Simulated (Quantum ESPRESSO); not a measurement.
# Sr (Strontium): from the cell to the phonon bands, part 2 of 3

How does Sr (Strontium) vibrate, and is this structure a minimum?

Quantum ESPRESSO 7.5; DFT PBE, scalar-relativistic, plane waves, PseudoDojo norm-conserving pseudopotentials.

So far. Step 2 (A probe with smearing): A gap of 0.037 eV on this mesh is too small to trust, so smearing is kept; the start stands at -0.29 GPa. Step 4 (Self-consistent run for the response): The cell stands at -0.001 GPa, close enough for phonons. The relaxed cell has a = 6.016 Å (conventional setting).

**5. Linear response on the mesh**

Linear response treats each wavevector in the unit cell, with no supercell; the 4×4×4 mesh fixes the range of the force constants to be had.

Contents of ph.in:

```
phonons
 &inputph
    prefix='x',
    outdir='./tmp',
    fildyn='x.dyn',
    tr2_ph=1.0d-18,
    alpha_mix(1)=0.4,
    nmix_ph=8,
    ldisp=.true.,
    nq1=4,
    nq2=4,
    nq3=4,
 /
```

Command:

```
> OMP_NUM_THREADS=1 mpirun -n 4 ph.x -nk 4 -in ph.in > ph.out
```

What it wrote:

```text
[banners, grids, parts of the stress and lines that vanish by symmetry left out]
[banner, memory and clock lines left out]
Program PHONON v.7.5

     ./tmp/x.save/

     IMPORTANT: XC functional enforced from input :
     Exchange-correlation= PBE
                           (   1   4   3   4   0   0   0)
     Any further DFT definition will be discarded
     Please, verify this is what you really want

     G-vector sticks info

     Reading collected, re-writing distributed wavefunctions in ./tmp/

     Dynamical matrices for ( 4, 4, 4)  uniform grid of q-points
     (   8 q-points):
       N         xq(1)         xq(2)         xq(3)
       1   0.000000000   0.000000000   0.000000000
       2  -0.176776695   0.176776695  -0.176776695
       3   0.353553391  -0.353553391   0.353553391
       4   0.000000000   0.353553391   0.000000000
[...]
Number and degeneracy of irreps per q-point
       N         xq(1)         xq(2)         xq(3)   N irreps
       1   0.000000000   0.000000000   0.000000000       1
        3
       2  -0.176776695   0.176776695  -0.176776695       2
        1   2
       3   0.353553391  -0.353553391   0.353553391       2
        1   2
       4   0.000000000   0.353553391   0.000000000       2
        1   2
       5   0.530330086  -0.176776695   0.530330086       3
     No degeneracy
       6   0.353553391   0.000000000   0.353553391       3
     No degeneracy
       7   0.000000000  -0.707106781   0.000000000       2
        1   2
       8  -0.353553391  -0.707106781   0.000000000       2
        1   2

     Calculation of q =    0.0000000   0.0000000   0.0000000

     phonons

     bravais-lattice index     =            0
     lattice parameter (alat)  =       8.0385  a.u.
     unit-cell volume          =     367.2862 (a.u.)^3
     number of atoms/cell      =            1
     number of atomic types    =            1
     kinetic-energy cut-off    =      75.0000  Ry
     charge density cut-off    =     300.0000  Ry
     convergence threshold     =      1.0E-18
     beta                      =       0.4000
     number of iterations used =            8
     Exchange-correlation= PBE
                           (   1   4   3   4   0   0   0)

     celldm(1)=    8.03847  celldm(2)=    0.00000  celldm(3)=    0.00000
     celldm(4)=    0.00000  celldm(5)=    0.00000  celldm(6)=    0.00000

     crystal axes: (cart. coord. in units of alat)
               a(1) = ( -0.7071  0.0000  0.7071 )
               a(2) = (  0.0000  0.7071  0.7071 )
               a(3) = ( -0.7071  0.7071  0.0000 )

     reciprocal axes: (cart. coord. in units 2 pi/alat)
               b(1) = ( -0.7071 -0.7071  0.7071 )
               b(2) = (  0.7071  0.7071  0.7071 )
               b(3) = ( -0.7071  0.7071 -0.7071 )

     Atoms inside the unit cell:

     Cartesian axes

     site n.  atom      mass           positions (alat units)
        1  Sr     87.6200   tau(    1) = (    0.00000    0.00000    0.00000  )

     Computing dynamical matrix for
                    q = (   0.0000000   0.0000000   0.0000000 )

     49 Sym.Ops. (with q -> -q+G )

     G cutoff =  491.0299  (  32311 G-vectors)     FFT grid: ( 45, 45, 45)

     number of k points=    72  Gaussian smearing, width (Ry)=  0.0020

     PseudoPot. # 1 for Sr read from file:
     ./pseudo/Sr.upf
     Pseudo is Norm-conserving + core correction, Zval = 10.0

     Mode symmetry, O_h (m-3m)  point group:

     Atomic displacements:
     There are    1 irreducible representations

     Representation     1      3 modes -  To be done

     Alpha used in Ewald sum =   2.8000

     Representation #   1 modes #   1   2   3

     Self-consistent Calculation
      iter #   1   av.it.:   6.2
      thresh= 1.000E-02 alpha_mix =  0.400 |ddv_scf|^2 =  3.386E-07
      iter #   2   av.it.:  10.1
      thresh= 5.819E-05 alpha_mix =  0.400 |ddv_scf|^2 =  2.685E-08
      iter #   3   av.it.:  10.4
      thresh= 1.639E-05 alpha_mix =  0.400 |ddv_scf|^2 =  9.245E-10
      iter #   4   av.it.:  11.2
      thresh= 3.041E-06 alpha_mix =  0.400 |ddv_scf|^2 =  7.925E-12
[...]
End of self-consistent calculation

     Convergence has been achieved

     Number of q in the star =    1
     List of q in the star:
[...]
Diagonalizing the dynamical matrix

     q = (    0.000000000   0.000000000   0.000000000 )

 **************************************************************************
     freq (    1) =      -0.014371 [THz] =      -0.479356 [cm-1]
     freq (    2) =      -0.014371 [THz] =      -0.479356 [cm-1]
     freq (    3) =      -0.014371 [THz] =      -0.479356 [cm-1]
 **************************************************************************

     Mode symmetry, O_h (m-3m)  point group:

     freq (   1-   3) =         -0.5  [cm-1]   --> T_1u G_15  G_4- I

     Calculation of q =   -0.1767767   0.1767767  -0.1767767
     [... set-up and bands at k+q left out ...]

     Mode symmetry, C_3v (3m)   point group:

     Atomic displacements:
     There are    2 irreducible representations

     Representation     1      1 modes -  To be done

     Representation     2      2 modes -  To be done

     Message from routine init_vloc:
     Interpolation table for Vloc re-allocated

     Alpha used in Ewald sum =   2.8000

     Representation #   1 mode #   1

     Self-consistent Calculation

[...]
[... iterations left out ...]
[...]
End of self-consistent calculation

     Convergence has been achieved

     Representation #   2 modes #   2   3

     Self-consistent Calculation

[...]
[... iterations left out ...]
[...]
End of self-consistent calculation

     Convergence has been achieved

     Number of q in the star =    8
     List of q in the star:
[...]
Diagonalizing the dynamical matrix

     q = (   -0.176776695   0.176776695  -0.176776695 )

 **************************************************************************
     freq (    1) =       1.031298 [THz] =      34.400407 [cm-1]
     freq (    2) =       1.031298 [THz] =      34.400407 [cm-1]
     freq (    3) =       2.075664 [THz] =      69.236711 [cm-1]
 **************************************************************************

     Mode symmetry, C_3v (3m)   point group:

     freq (   1-   2) =         34.4  [cm-1]   --> E    L_3
     freq (   3-   3) =         69.2  [cm-1]   --> A_1  L_1

     Calculation of q =    0.3535534  -0.3535534   0.3535534
     [... set-up and bands at k+q left out ...]

     Mode symmetry, D_3d (-3m)  point group:

     Atomic displacements:
     There are    2 irreducible representations

     Representation     1      1 modes -  To be done

[...]
Alpha used in Ewald sum =   2.8000

     Representation #   1 mode #   1

     Self-consistent Calculation

[...]
[... iterations left out ...]
[...]
End of self-consistent calculation

     Convergence has been achieved

     Representation #   2 modes #   2   3

[...]
[... iterations left out ...]
[...]
Convergence has been achieved

     Number of q in the star =    4
     List of q in the star:
[...]
Diagonalizing the dynamical matrix

     q = (    0.353553391  -0.353553391   0.353553391 )

[...]
freq (    1) =       1.486787 [THz] =      49.593875 [cm-1]
     freq (    2) =       1.486787 [THz] =      49.593875 [cm-1]
     freq (    3) =       2.835401 [THz] =      94.578800 [cm-1]
[...]
Mode symmetry, D_3d (-3m)  point group:

     freq (   1-   2) =         49.6  [cm-1]   --> E_u  L_3'
     freq (   3-   3) =         94.6  [cm-1]   --> A_2u L_2'

     Calculation of q =    0.0000000   0.3535534   0.0000000
     [... set-up and bands at k+q left out ...]

     Mode symmetry, C_4v (4mm)  point group:

     Atomic displacements:
     There are    2 irreducible representations

[...]
Alpha used in Ewald sum =   2.8000

     Representation #   1 mode #   1

[...]
Convergence has been achieved

     Representation #   2 modes #   2   3

[...]
Convergence has been achieved

     Number of q in the star =    6
     List of q in the star:
[...]
Diagonalizing the dynamical matrix

     q = (    0.000000000   0.353553391   0.000000000 )

[...]
freq (    1) =       1.663153 [THz] =      55.476826 [cm-1]
     freq (    2) =       1.663153 [THz] =      55.476826 [cm-1]
     freq (    3) =       2.044391 [THz] =      68.193545 [cm-1]
[...]
Mode symmetry, C_4v (4mm)  point group:

     freq (   1-   2) =         55.5  [cm-1]   --> E    G_5 D_5
     freq (   3-   3) =         68.2  [cm-1]   --> A_1  G_1 D_1

     Calculation of q =    0.5303301  -0.1767767   0.5303301
     [... set-up and bands at k+q left out ...]

     Mode symmetry, C_s (m)     point group:

     Atomic displacements:
     There are    3 irreducible representations

[...]
Alpha used in Ewald sum =   2.8000

     Representation #   1 mode #   1

[...]
Convergence has been achieved

[...]
Convergence has been achieved

[...]
Convergence has been achieved

     Number of q in the star =   24
     List of q in the star:
[...]
Diagonalizing the dynamical matrix

     q = (    0.530330086  -0.176776695   0.530330086 )

[...]
freq (    1) =       1.946771 [THz] =      64.937293 [cm-1]
     freq (    2) =       2.151546 [THz] =      71.767860 [cm-1]
     freq (    3) =       2.829446 [THz] =      94.380151 [cm-1]
[...]
Mode symmetry, C_s (m)     point group:

     freq (   1-   1) =         64.9  [cm-1]   --> A''
     freq (   2-   2) =         71.8  [cm-1]   --> A'
     freq (   3-   3) =         94.4  [cm-1]   --> A'

     Calculation of q =    0.3535534   0.0000000   0.3535534
     [... set-up and bands at k+q left out ...]

     Mode symmetry, C_2v (mm2)  point group:

     Atomic displacements:
     There are    3 irreducible representations

[...]
Alpha used in Ewald sum =   2.8000

[...]
Convergence has been achieved

[...]
Convergence has been achieved

[...]
Convergence has been achieved

     Number of q in the star =   12
     List of q in the star:
[...]
Diagonalizing the dynamical matrix

     q = (    0.353553391   0.000000000   0.353553391 )

[...]
freq (    1) =       1.311286 [THz] =      43.739798 [cm-1]
     freq (    2) =       2.248806 [THz] =      75.012092 [cm-1]
     freq (    3) =       2.509679 [THz] =      83.713883 [cm-1]
[...]
Mode symmetry, C_2v (mm2)  point group:

     freq (   1-   1) =         43.7  [cm-1]   --> B_1  D_3  S_3
     freq (   2-   2) =         75.0  [cm-1]   --> B_2  D_4  S_4
     freq (   3-   3) =         83.7  [cm-1]   --> A_1  D_1  S_1

     Calculation of q =    0.0000000  -0.7071068   0.0000000
     [... set-up and bands at k+q left out ...]

     Mode symmetry, D_4h(4/mmm) point group:

     Atomic displacements:
     There are    2 irreducible representations

[...]
Alpha used in Ewald sum =   2.8000

     Representation #   1 mode #   1

[...]
Convergence has been achieved

     Representation #   2 modes #   2   3

[...]
Convergence has been achieved

     Number of q in the star =    3
     List of q in the star:
[...]
Diagonalizing the dynamical matrix

     q = (    0.000000000  -0.707106781   0.000000000 )

[...]
freq (    1) =       2.319135 [THz] =      77.358030 [cm-1]
     freq (    2) =       2.319135 [THz] =      77.358030 [cm-1]
     freq (    3) =       3.044474 [THz] =     101.552737 [cm-1]
[...]
Mode symmetry, D_4h(4/mmm) point group:

     freq (   1-   2) =         77.4  [cm-1]   --> E_u  X_5' M_5'
     freq (   3-   3) =        101.6  [cm-1]   --> A_2u X_4' M_4'

     Calculation of q =   -0.3535534  -0.7071068   0.0000000
     [... set-up and bands at k+q left out ...]

     Mode symmetry, D_2d (-42m) point group:

     Atomic displacements:
     There are    2 irreducible representations

     Representation     1      1 modes -  To be done

     Representation     2      2 modes -  To be done

     Alpha used in Ewald sum =   2.8000

     Representation #   1 mode #   1

     Self-consistent Calculation

[...]
[... iterations left out ...]
[...]
End of self-consistent calculation

     Convergence has been achieved

     Representation #   2 modes #   2   3

     Self-consistent Calculation

      iter #   1   av.it.:   6.5
      thresh= 1.000E-02 alpha_mix =  0.400 |ddv_scf|^2 =  5.635E-06

      [... iterations left out ...]
      iter #  10   av.it.:  10.4
      thresh= 4.235E-10 alpha_mix =  0.400 |ddv_scf|^2 =  7.152E-20

     End of self-consistent calculation

     Convergence has been achieved

     Number of q in the star =    6
     List of q in the star:
[...]
5  -0.707106781  -0.353553391   0.000000000
          6  -0.000000000  -0.353553391  -0.707106781

     Diagonalizing the dynamical matrix

     q = (   -0.353553391  -0.707106781   0.000000000 )

 **************************************************************************
     freq (    1) =       2.015338 [THz] =      67.224448 [cm-1]
     freq (    2) =       2.748867 [THz] =      91.692319 [cm-1]
     freq (    3) =       2.748867 [THz] =      91.692319 [cm-1]
 **************************************************************************

     Mode symmetry, D_2d (-42m) point group:

     freq (   1-   1) =         67.2  [cm-1]   --> B_2  X_3  W_2
     freq (   2-   3) =         91.7  [cm-1]   --> E    X_5  W_3


[key lines of the parts left out:]
the Fermi energy is     5.2079 ev
```

It took 59 min on 4 MPI ranks of Arm Neoverse V1, shared host.

Numbers from this step:

```yaml
largest_acoustic_frequency_at_the_zone_centre_before_the_sum_rule: -0.48 cm⁻¹
lowest_mode_on_the_q_mesh_acoustic_ones_at_the_zone_centre_apart: 34.4 cm⁻¹
```

Frequencies (cm⁻¹) at each irreducible wavevector; negative means imaginary. Frequencies by wavevector:

```csv
q (fractions),star,mode 1,mode 2,mode 3
0 0 0,1,-0.48,-0.48,-0.48
0 0 0.25,8,34.4,34.4,69.24
0 0 -0.5,4,49.59,49.59,94.58
0 0.25 0.25,6,55.48,55.48,68.19
0 0.25 -0.5,24,64.94,71.77,94.38
0 0.25 -0.25,12,43.74,75.01,83.71
0 -0.5 -0.5,3,77.36,77.36,101.5
0.25 -0.5 -0.25,6,67.22,91.69,91.69
```

The acoustic modes at Γ come out as far as 0.5 cm⁻¹ from zero, where they should vanish, a small numerical error.

**6. Fourier transform to real space**

The dynamical matrices of the mesh are Fourier-transformed to force constants in real space.

Contents of q2r.in:

```
 &input
    fildyn='x.dyn',
    zasr='simple',
    flfrc='x.fc',
 /
```

Command:

```
> q2r.x < q2r.in > q2r.out
```

What it wrote:

```text
[banners, grids, parts of the stress and lines that vanish by symmetry left out]
[banner, memory and clock lines left out]
Program Q2R v.7.5

  reading grid info from file x.dyn0

  reading force constants from file x.dyn1
  Dielectric Tensor not found
  nqs=            1
 q=   0.00000000  0.00000000  0.00000000
  reading force constants from file x.dyn2
  nqs=            8
 q=  -0.17677670  0.17677670 -0.17677670
[...]
reading force constants from file x.dyn7
  nqs=            3
[...]
reading force constants from file x.dyn8
  nqs=            6
[...]
q=  -0.70710678 -0.35355339  0.00000000
 q=  -0.00000000 -0.35355339 -0.70710678

      q-space grid ok, #points =   64

      fft-check success (sum of imaginary terms < 10^-12)
```

Elapsed: 0.46 s, on 1 thread.

**7. Interpolated phonon bands**

From the force constants any wavevector is cheap; points of the mesh come back as solved, but for the sum rule and, in polar crystals, the LO-TO term at Γ; the rest is interpolation.

Contents of matdyn.in:

```
 &input
    asr='simple',
    flfrc='x.fc',
    flfrq='x.freq',
    flvec='x.modes',
    q_in_band_form=.true.,
    q_in_cryst_coord=.true.,
 /
8
  0.0000000   0.0000000   0.0000000  12  ! GAMMA
 -0.0000000   0.5000000   0.5000000  12  ! X
 -0.0000000   0.6250000   0.3750000   1  ! U
 -0.3750000   0.3750000  -0.0000000  12  ! K
  0.0000000   0.0000000   0.0000000  12  ! GAMMA
 -0.0000000   0.5000000  -0.0000000  12  ! L
 -0.2500000   0.5000000   0.2500000  12  ! W
 -0.0000000   0.5000000   0.5000000   1  ! X
```

Command:

```
> matdyn.x -in matdyn.in > matdyn.out
```

What it wrote:

```text
[banner, memory and clock lines left out]
Program MATDYN v.7.5

 mass for atomic type   1 not given; uses mass from file x.fc
     Message from routine matdyn:
     Z* not found in file x.fc, TO-LO splitting at q=0 will be absent!
     Message from routine matdyn:
     Z* not found in file x.fc, TO-LO splitting at q=0 will be absent!

Note: The following floating-point exceptions are signalling: IEEE_UNDERFLOW_FLAG
```

Run time: 0.46 s. Hardware: 1 thread.

This step gave:

* lowest frequency on the path: 0 cm⁻¹
* mean frequency: 69 cm⁻¹
* Debye temperature (second moment): 133 K
* logarithmic mean frequency: 65.8 cm⁻¹

Matdyn.x, sum rule simple. The phonon branches at the labelled points (cm⁻¹):

```csv
point,branch 1,branch 2,branch 3
Γ,0,0,0
halfway,56,56,68
X,77,77,102
halfway,75,79,100
U,69,83,96
jump to K,69,83,96
halfway,32,60,74
Γ,0,0,0
halfway,34,34,69
L,50,50,95
halfway,58,74,94
W,67,92,92
halfway,73,82,99
X,77,77,102
```

The phonon branches as a text plot (rows in cm⁻¹):

```
     99 |          ******                                    ****
     95 |                *                       *******   **
     91 |         *       **                    *       ****
     87 |        *        ****                 *        *   *
     83 |                *   **               *        *     **
     78 |       *   *****      *             *                 **
     74 |         **   **     * *                     *       **
     70 |      * *       *                  *        *      **
     66 |                      * *                      ****
     61 |       *         **    *          *           *
     57 |     **            *     *                 ***
     53 |                        *                 **
     49 |     *              *            *     ****
     44 |    *                *    *           *
     40 |    *                    *      *   **
     36 |   *                  *            *
     32 |   *                   *  **      *
     28 |                        *      *
     23 |  *                      * *     *
     19 |  *                             *
     15 |                          * ** *
     11 | *                         ***
      6 |                            **
      2 |*                             *
         Γ           X  U|K            Γ         L        W     X
```

Lowest modes at the softest wavevector of the mesh; phase exp(i q.(R + tau)). Modes at q = (0.250, 0.000, 0.000):

```csv
mode,frequency (cm⁻¹)
1,34.4
2,34.4
3,69.2
```

Displacements in mode 2 (34.4 cm⁻¹), the largest set to 1, in the home cell:
```
Sr1 0.00 1.00 1.00
```

Displacements in mode 3 (69.2 cm⁻¹), the largest set to 1, in the home cell:
```
Sr1  1.00  1.00 -1.00
```

Force constants by pair (phonopy on the run's constants); pairs near half the supercell's span include their periodic images. Pair force constants, by row:

```csv
atom,neighbour,distance (Å),third of the trace (eV/Å²),along the pair's line (eV/Å²)
Sr1,itself,0,1.654,–
Sr1,Sr,4.254,-0.1473,-0.4031
Sr1,Sr,6.016,0.0293,0.0917
Sr1,Sr,7.368,-0.0021,-0.013
```

Harmonic mean-square displacement, third of the trace. Mean-square displacements:

```csv
T (K),Sr1 U_eq (Å²)
0,0.00313
100,0.00908
300,0.02604
600,0.05184
```

Mode patterns, pair constants, displacements and means over the zone were worked out by phonopy from the force constants of q2r.x.

All branches are real along the path.

**8. Density of states**

Sums over the zone need many more wavevectors than were solved, so the interpolation is sampled on a dense mesh.

Contents of matdyn.in:

```
 &input
    asr='simple',
    flfrc='x.fc',
    dos=.true.,
    fldos='x.dos',
    nk1=13,
    nk2=13,
    nk3=13,
    deltaE=0.3,
 /
```

Command:

```
> matdyn.x -in matdyn.in > matdyn.out
```

What it wrote:

```text
[banner, memory and clock lines left out]
Program MATDYN v.7.5

 mass for atomic type   1 not given; uses mass from file x.fc
     Message from routine matdyn:
     Z* not found in file x.fc, TO-LO splitting at q=0 will be absent!

Note: The following floating-point exceptions are signalling: IEEE_UNDERFLOW_FLAG
```

Elapsed: 0.94 s, on 1 thread.

Read from the output:

```yaml
share_of_modes_beyond_3i_cm_minus1_on_the_dense_interpolated_mesh: 0
zero_point_energy_per_atom: 12.83 meV
heat_capacity_at_300_k: 24.70 J/(mol atoms K)
vibrational_entropy_at_300_k: 53.79 J/(mol atoms K)
```

The phonon density of states has structure finer than the step of the table below, so its rows give means over 2.5 cm⁻¹, whole bins alone (the curve runs from 0 to 101 cm⁻¹). Peaks (cm⁻¹: height): 65.40: 0.0587, 93.60: 0.138.

Tetrahedra. Phonon density of states against wavenumber; means over each step:

```csv
wavenumber (cm⁻¹),phonon density of states (1/cm⁻¹/cell)
2.5,2.2e-5
5.0,7.8e-5
7.5,1.8e-4
10.0,3.2e-4
12.5,7.1e-4
15.0,0.00158
17.5,0.00233
20.0,0.00307
22.5,0.00474
25.0,0.00626
27.5,0.00768
30.0,0.00931
32.5,0.0117
35.0,0.0133
37.5,0.0159
40.0,0.0193
42.5,0.0220
45.0,0.0260
47.5,0.0317
50.0,0.0411
52.5,0.0466
55.0,0.0480
57.5,0.0508
60.0,0.0523
62.5,0.0550
65.0,0.0583
67.5,0.0547
70.0,0.0504
72.5,0.0467
75.0,0.0454
77.5,0.0451
80.0,0.0494
82.5,0.0491
85.0,0.0437
87.5,0.0414
90.0,0.0478
92.5,0.0928
95.0,0.0672
97.5,0.0256
100.0,0.0115
```

Harmonic thermodynamic functions per atom, summed over the density of states scaled to three modes an atom; melting is ignored. Thermodynamic functions:

```csv
T (K),F_vib (meV/atom),S (J/mol-atom/K),C_V (J/mol-atom/K)
0,12.83,0,0
50,10.47,12.88,18.01
100,-0.24,27.33,22.88
200,-38.01,43.83,24.4
300,-88.93,53.79,24.7
400,-148.5,60.91,24.81
500,-214.7,66.45,24.86
600,-285.9,70.99,24.88
700,-361.6,74.82,24.9
800,-440.9,78.15,24.91
900,-523.4,81.08,24.92
1000,-608.8,83.71,24.92
```

At 300 K the heat capacity has reached 99 % of the Dulong-Petit value.

(Continued in part 3 of 3.)

[Host names and launcher messages were left out of these logs when they were recorded.]

[Logs are printed without paths, hosts, clocks, repeated set-up lines and the standing remarks that a program may print on its own settings, such as how far it seeks lower states.]

[Hosts, paths, dates, database ids (printed as entryN), source tags and the programs' standing remarks are cut or masked in the printed files.]
